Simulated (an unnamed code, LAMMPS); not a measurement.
# Glassy 76SiO2-9BaO-7SrO-4Li2O-4ZrO2 (mol %) (128 atoms): a single point, part 2 of 2

Wanted: forces, charges and levels of glassy 76SiO2-9BaO-7SrO-4Li2O-4ZrO2 (mol %) (128 atoms).

unnamed code; Kohn-Sham DFT, LDA, PAW (set soft_2), plane waves.

The cell: 34 Si, 4 Ba, 3 Sr, 4 Li, 2 Zr and 81 O. The quench rate of 1000 K/ps far exceeds what a furnace or splat quench reaches. The starting topology of bonds comes from the classical model. Only the Γ point is sampled, in a cell whose shortest periodic width is 12 Å. The levels lack spin–orbit coupling.

So far: Starting point; The classical run that made the cell; Plane-wave single point.

## Step 3: Plane-wave single point (continued)

Valence density in the ac plane at fractional y = 0.240, with atoms of Si and Ba and Li and Zr and O within 0.2 Å of it. It is the smooth field of the valence electrons, not physical close to the nuclei.

Ten steps, logarithmic in the rise over the least value, from '0' (0.0 e/Å³) to '9' (6.5 e/Å³), each cell a mean:
```
0123333332110136999631000023443100
0135654322110124787421000000110000
0247875321111112343211000000000000
1257875313431111122333210000001111
3455543227972111123566420000012222
7886422115751111113566421000122335
8888532111111100012344310000012236
7886432211000000011222110000001125
4543221111110000134332100000000123
2111111123321001356642100000000122
1111001245653101356642100000000111
1112212357764211234321000000000000
1234433356653122332110000000000000
1245654234321246764200000000111111
1234544323322358996310122221122211
1222233444332358986211356653222211
4543222333332235553112479864211123
6665311112222222211001368753211246
5466420001111112211000234432101356
6666421110111122221000011111111246
5554333321111112221000000012332234
2222356642100011222110000135775321
0012467652100012444311111247997420
0012355542100125787521101246887410
```
Columns run along a (12.0 Å), rows up along c (12.0 Å). Atoms in or near the plane, at fractional coordinates: Si at (0.23, 0.40), Ba at (0.03, 0.21), Li at (0.30, 0.80), Zr at (0.04, 0.72), O at (0.85, 0.04), O at (0.51, 0.97), O at (0.48, 0.37).

Mean Löwdin charges: Ba +1.84, Li +0.77, O -0.82, Si +1.68, Sr +1.79, Zr +1.51 e (they miss 1.3 % of the electrons, so they add up to more than the cell's charge).

## Step 4: Structure statistics

Bonds and neighbours are counted at the geometry of the runs.

Density 3.11 g/cm³, 13.65 Å³ an atom.

Pair distribution functions g(r), in bins of 0.2 Å:

```
r (Å)  total   O-O  O-Si  O-Ba  O-Li  O-Sr  O-Zr
 1.50   1.70  0.00  5.05  0.00  0.00  0.00  0.00
 1.70   2.71  0.00  8.06  0.00  0.00  0.00  0.00
 1.90   0.09  0.00  0.00  0.00  2.32  0.00  0.00
 2.10   0.35  0.00  0.00  0.00  4.07  0.00  9.81
 2.30   0.13  0.04  0.05  0.00  1.23  0.53  1.70
 2.50   1.13  2.49  0.00  0.00  0.00  3.63  0.00
 2.70   1.66  3.62  0.03  2.06  0.29  2.40  0.00
 2.90   0.86  1.08  0.33  2.80  0.24  1.34  0.00
 3.10   0.83  0.74  0.26  1.59  0.43  0.58  0.00
 3.30   0.87  0.84  0.79  0.80  0.97  0.27  0.00
 3.50   0.94  0.73  1.25  0.34  0.87  0.69  0.00
 3.70   0.99  0.58  1.31  0.79  1.42  1.46  1.54
 3.90   1.08  0.72  1.71  0.85  1.28  0.56  1.13
 4.10   1.10  0.61  1.70  0.38  1.54  0.88  1.52
 4.30   1.21  0.89  1.63  1.62  1.26  0.92  2.31
 4.50   0.94  0.91  0.91  0.73  0.54  1.40  1.71
 4.70   0.95  1.20  0.61  0.78  1.07  1.54  1.76
 4.90   1.04  1.34  0.69  1.43  0.72  1.79  0.54
 5.10   1.16  1.45  0.73  1.48  1.16  1.10  0.81
 5.30   0.93  1.14  0.66  0.99  0.92  0.70  0.76
 5.50   0.97  1.10  0.82  1.42  1.07  0.94  0.14
 5.70   0.97  0.95  1.12  0.65  0.79  0.35  0.27
 5.90   0.95  0.86  1.08  0.86  1.16  0.65  0.74
```

Bonds by pair of elements; cutoffs follow the first minimum of g(r), held within bounds set by covalent radii, and pairs that aren't listed don't count as bonded:

```
pair A-B  cutoff (Å)  bonds  mean length (Å)  spread (Å)  shortest (Å)  B about A  A about B
    O-Si        2.02    136             1.62       0.049          1.52       1.68          4
    O-Ba        3.43     29             2.95       0.191          2.64      0.358       7.25
    O-Li        2.52     15             2.07       0.134          1.88      0.185       3.75
    O-Sr        3.05     19             2.64       0.171          2.33      0.235       6.33
    O-Zr        2.82     12             2.12       0.069          2.04      0.148          6
```

The cutoff for O-Sr falls short of the minimum of g(r), so counts run low and odd coordinations can be artefacts.

How many atoms have how many bonded neighbours:

```
element  mean   2   3   4  5  6  7  9
     Ba  7.25   0   0   0  0  1  2  1
     Li  3.75   0   2   1  1  0  0  0
      O  2.60  38  37   6  0  0  0  0
     Si     4   0   0  34  0  0  0  0
     Sr  6.33   0   0   0  0  2  1  0
     Zr     6   0   0   0  0  2  0  0
```

Bond angles (no mean is given where the spread exceeds 20°):

```
  angle  count  mean (°)  spread (°)
 O-Si-O    204       109         6.6
Si-O-Si     56       145        14.1
 O-Sr-O     51         -           -
Ba-O-Si     41       107        17.7
```

Oxygen atoms by the number of network formers (Si, P, Ge, B, Al, As, Ga) bound to them:

```
network formers bound to O  O atoms  per cent
                         0        0         0
                         1       27      33.3
                         2       53      65.4
                         3        1       1.2
```

Network units: each former by its oxygen neighbours and how many of them bridge to another former:

```
former  O neighbours  bridging O  atoms
    Si             4           2      5
    Si             4           3     17
    Si             4           4     12
```

Bond length by coordination (bonds to H left out):

```
element  coordination  atoms  mean bond length (Å)
     Ba             6      1                  3.02
     Ba             7      2                  2.95
     Ba             9      1                  2.90
     Li             3      2                  2.03
     Li             4      1                  2.06
     Li             5      1                  2.12
      O             2     38                  1.69
      O             3     37                  2.05
      O             4      6                  2.33
     Sr             6      2                  2.62
     Sr             7      1                  2.68
```

Rings of the network by King's shortest-path rule, up to 12 atoms, one path for each pair of neighbours; H, halogens, alkali and alkaline-earth atoms are left out, and the last column divides by all other atoms, bonded or not:

```
ring size (atoms)  rings  per network atom
                4      1             0.009
                6      2             0.017
                8     12             0.103
               10     11             0.094
               12     16             0.137
```

For some of the pairs, g(r) has its first main peak near 2.6 Å (O-O), 1.6 Å (O-Si), 2.9 Å (O-Ba), 2.0 Å (O-Li), 2.6 Å (O-Sr) and 2.1 Å (O-Zr). The O-Si-O angle averages 109° with a spread of 7°. Counting bonds to Si alone, not to Zr, 65 % of the oxygens join two of these atoms and 33 % one; 1 % join three. The commonest Si unit has 4 oxygens, 3 of them shared with other formers (17 of 34 atoms). Rings of 12 atoms are the most common (38 % of those counted); sizes run from 4 to 12, where the search stops.

Local excerpt of 13 atoms (numbers count through the whole input) about O81, whose charge lies farthest from its element's mean; x, y, z are measured from there.

```
atom      x      y      z  distance (Å)  bonds  Löwdin charge (e)     Fx     Fy  Fz (eV/Å)
 O81   0.00   0.00   0.00          0.00      4              -1.03  -2.02  -0.65       1.96
Si20   1.05   0.55  -1.02          1.56      4               1.65   0.79  -0.31      -0.59
Li44   0.74   0.36   1.94          2.10      3               0.77   0.48   0.43       0.27
Sr41  -0.38  -1.95   1.48          2.48      7               1.78   0.48  -0.53       0.59
O115   1.89  -0.75  -1.54          2.55      2              -0.78   1.14   0.63       0.40
 O82   0.33   1.22  -2.32          2.64      4              -0.83  -0.52   0.76      -1.14
O117   2.06   1.63  -0.41          2.66      2              -0.79  -0.32  -0.28       0.20
Ba36  -2.68   0.08  -0.24          2.69      6               1.82   0.37  -0.12      -0.59
 O89  -1.02   0.23   2.88          3.07      3              -0.96   0.27  -0.21      -2.43
O122  -0.97   3.00  -0.37          3.17      3              -0.81  -0.15  -1.31      -0.76
 O63   1.96  -1.26   2.18          3.19      3              -0.98  -1.98   0.15      -0.15
Si15   1.50  -2.16  -2.15          3.40      4               1.67  -0.60   0.46      -1.54
 O96   0.10  -2.02  -2.88          3.51      3              -0.99  -1.23  -0.09      -0.50
```

The column of bonds counts only the pairs O-Si within 2.02 Å, O-Ba within 3.43 Å, O-Li within 2.52 Å, O-Sr within 3.05 Å, O-Zr within 2.82 Å; other neighbours, such as metal atoms beside each other in a compound, aren't counted, and periodic images can show an atom twice.

## Step 5: Outcome

| Item | Value |
| --- | --- |
| free energy per atom | -845.5572 eV/atom |
| pressure | -1.699 GPa |
| r.m.s. force component | 0.8976 eV/Å |
| gap (highest filled to lowest empty level) | 2.455 eV |
| wall time of the 1 DFT run | 20 s |

In words: Between filled and empty levels lie 2.45 eV (at Γ alone); a local or semilocal functional tends to put such gaps too low. In a disordered cell it changes from sample to sample, and tail or defect levels can set it.

Caveats: The geometry was minimised with a classical potential after classical dynamics and isn't relaxed at this level: its force components are 0.90 eV/Å r.m.s. The pressure of -1.7 GPa belongs to a cell and atoms that aren't relaxed at this level.

Wall times of the underlying runs (Ba4Sr3Li4Zr2Si34O81, 128 atoms), on shared hosts:

| program | run | level | k-mesh | cutoff | hardware | wall time |
| --- | --- | --- | --- | --- | --- | --- |
| unnamed code | SCF and DOS | LDA | 1×1×1 | 420 eV | 8 threads of Arm Neoverse V2 | 20 s |

[Logs are printed without paths, hosts, clocks, repeated set-up lines and the standing remarks that a program may print on its own settings, such as how far it seeks lower states.]

[Hosts, paths, dates, database ids (printed as entryN), source tags and the programs' standing remarks are cut or masked in the printed files.]
